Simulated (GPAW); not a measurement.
**Energy mapping worked by hand: 1 ML Co on Ta(110), 3 substrate layers**

Can a spin model with one coupling foretell the energy of a further order of 1 ML Co on Ta(110), 3 substrate layers?

Method: PBE; plane waves with GPAW's PAW setups, scalar-relativistic, in GPAW 26.7.0.

## (1) Starting point

The cell holds 4 atoms: 3 Ta and 1 Co. Its edges and angles: a = 2.860 Å, b = 2.860 Å, c = 20.781 Å, α = 90.0°, β = 90.0°, γ = 109.5°. pseudomorphic film on the substrate's lattice, hard-sphere layer spacings, unrelaxed, 14 A of vacuum. Vacuum lies along c.

## (2) The parallel order

All energies count from this run.

The input, order1.py:

```python
import json
import numpy as np
from ase import Atoms
from ase.parallel import paropen, parprint
from gpaw import GPAW

atoms = Atoms(['Ta', 'Ta', 'Ta', 'Co'],
    cell=[[1.65128, -2.335263, 0.0],
         [1.65128, 2.335263, 0.0],
         [0.0, 0.0, 20.781436]],
    scaled_positions=[[0.0, 0.0, 0.336839],
         [0.5, 0.5, 0.449212],
         [0.0, 0.0, 0.561584],
         [0.5, 0.5, 0.663161]],
    pbc=True,
    magmoms=[0.0, 0.0, 0.0, 2.0])
atoms.calc = GPAW(mode={'name': 'pw', 'ecut': 500},
    xc='PBE',
    kpts={'size': (12, 12, 1), 'gamma': True},
    occupations={'name': 'fermi-dirac', 'width': 0.05},
    convergence={'density': 1e-05, 'energy': 1e-05},
    maxiter=250,
    symmetry={'tolerance': 1e-4},
    txt='order1.txt')
e = atoms.get_potential_energy(force_consistent=True)
res = {'free_energy': e, 'energy_sigma0': atoms.get_potential_energy(), 'fermi_energy': atoms.calc.get_fermi_level()}
res['moments'] = atoms.get_magnetic_moments().tolist()
res['total'] = atoms.get_magnetic_moment()
parprint('site moments (muB):', np.round(res['moments'], 3))
parprint(f"total moment: {res['total']:.3f} muB")
parprint(f'free energy: {e:.6f} eV')
atoms.calc.write('order1.gpw')
with paropen('results.json', 'w') as f:
    json.dump(res, f)
```

Run with:

```
OMP_NUM_THREADS=1 mpirun -n 4 gpaw python order1.py > order1.log
```

Numbers of over 12 decimals in the logs are rounded to 6 here.

The program printed:

```text
site moments (muB): [-0.     0.004 -0.025  1.635]
total moment: 1.532 muB
free energy: -35.347853 eV

--- order1.txt ---
Input parameters:
  mode=PW(ecut=500),
  convergence={'density': 1e-05, 'energy': 1e-05},
  kpts=MonkhorstPack(size=(12, 12, 1), gamma=True),
  maxiter=250,
  occupations=Occupations(name='fermi-dirac', width=0.05),
  symmetry=Symmetry(tolerance=0.0001),
  xc=XC(name='PBE')

[...]
|         19 |         0.613 |     1.000 |         1.663 |     1.000 |
[...]
|         28 |         3.678 |     0.000 |         3.717 |     0.000 |
|         29 |         5.472 |     0.000 |         5.499 |     0.000 |
|         30 |         5.649 |     0.000 |         5.650 |     0.000 |
|        ... |               |           |               |           |
|         33 |         6.170 |     0.000 |         6.147 |     0.000 |

No gap
No difference between direct/indirect transitions

[key lines of the parts left out:]
Free energy:     -35.347853
Converged in 26 steps
dipole moment: (-23.737365, 0.000000, 0.070504)  # |e|*Ang
Fermi level: 2.311
```

It took 2.3 min on 4 MPI ranks of Arm Neoverse V1, shared host; peak memory 1.1 GiB; 8.9 min of CPU time.

Spin moment in the augmentation sphere by atom:

```csv
atom,spin moment in the augmentation sphere (μB)
Ta1,0.00
Ta2,0.00
Ta3,-0.02
Co4,1.63
```

This step gave:

| Property | Result |
| --- | --- |
| magnetization | 1.532 μB |
| final state | ferromagnetic |

After 26 cycles the largest moment stands at 1.63 μB.

## (3) The orders used for the fit

The other orders were run with the same settings, on meshes that hold the same points. Free energies (smearing 0.05 eV, its entropy term included) are divided by the number of Co atoms; q is in fractions of the reciprocal vectors of the first run's cell.

```csv
order,atoms,mesh,free energy (eV),eV per Co,largest moment (μB)
F +,4,12×12×1,-35.3479,-35.3479,1.63
"AF q=(1/2,1/2,0) +-",8,6×12×1,-70.4844,-35.2422,1.46
```

## (4) Counting neighbours

With E = −Σ J e_i·e_j over ordered pairs of unit vectors, turning a neighbour from parallel to opposed costs 2J a Co atom. So an order lies 2 Σ n J over the parallel one, n being the opposed neighbours in each shell.

```csv
shell,distance (Å),neighbours,"opposed in AF q=(1/2,1/2,0) +-","opposed in AF q=(0,1/2,0) +-"
J1,2.86,4,4,2
J2,3.30,2,0,2
```

Only J1 is kept.

## (5) Solving

```
2 × 4 × J1 = +105.64 meV    (AF q=(1/2,1/2,0) +-)
J1 = +13.20 meV
```

## (6) The test

The couplings now give the orders that were left out:

```
2 × 2 × (+13.20) = +52.80 meV    (AF q=(0,1/2,0) +-)
```

The runs themselves:

```csv
order,atoms,mesh,free energy (eV),eV per Co,largest moment (μB),over the parallel order (meV),foretold (meV)
"AF q=(0,1/2,0) +-",8,12×6×1,-70.5573,-35.2787,1.55,+69.19,+52.80
```

## (7) One more shell

The miss asks for the next shell, which takes one more order into the fit and leaves none for a test.

```
2 × 4 × J1 = +105.64 meV    (AF q=(1/2,1/2,0) +-)
2 × 2 × J1 + 2 × 2 × J2 = +69.19 meV    (AF q=(0,1/2,0) +-)
J1 = +13.20 meV
J2 = +4.09 meV
```

## (8) Summary of results

- J1 (Co–Co at 2.86 Å): 13.2 meV
- largest miss on the orders left out: 16 meV
- J1 with 2 shells: 13.2 meV
- J2 with 2 shells: 4.09 meV

What this shows: The model misses the order left out by 16 meV, 16 % of the span of the orders, so it holds only roughly. With the next shell added the couplings are J1 = +13.20 and J2 = +4.09 meV, untested. The first dropped shell that the test feels is J2 at 3.30 Å. The site moments spread by 11 % over the orders, so moments are not rigid and part of the miss lies outside a spin model. In a metal couplings reach far, and the mesh was not tested. The couplings are effective ones: further shells with opposed neighbours are folded into them or show in the miss. No mean-field temperature is given: it needs a model that holds, an unfrustrated order and couplings in all three dimensions.

[Logs and program files are shortened in this print: banners, set-up blocks, solver, clock and traceback lines can be left out without a mark of their own.]

[Logs are printed without paths, hosts, clocks, repeated set-up lines and the standing remarks that a program may print on its own settings, such as how far it seeks lower states.]

[Hosts, paths, dates, database ids (printed as entryN), source tags and the programs' standing remarks are cut or masked in the printed files.]

[Where a cell is said to come from a database of computed structures, the database is the Materials Project.]
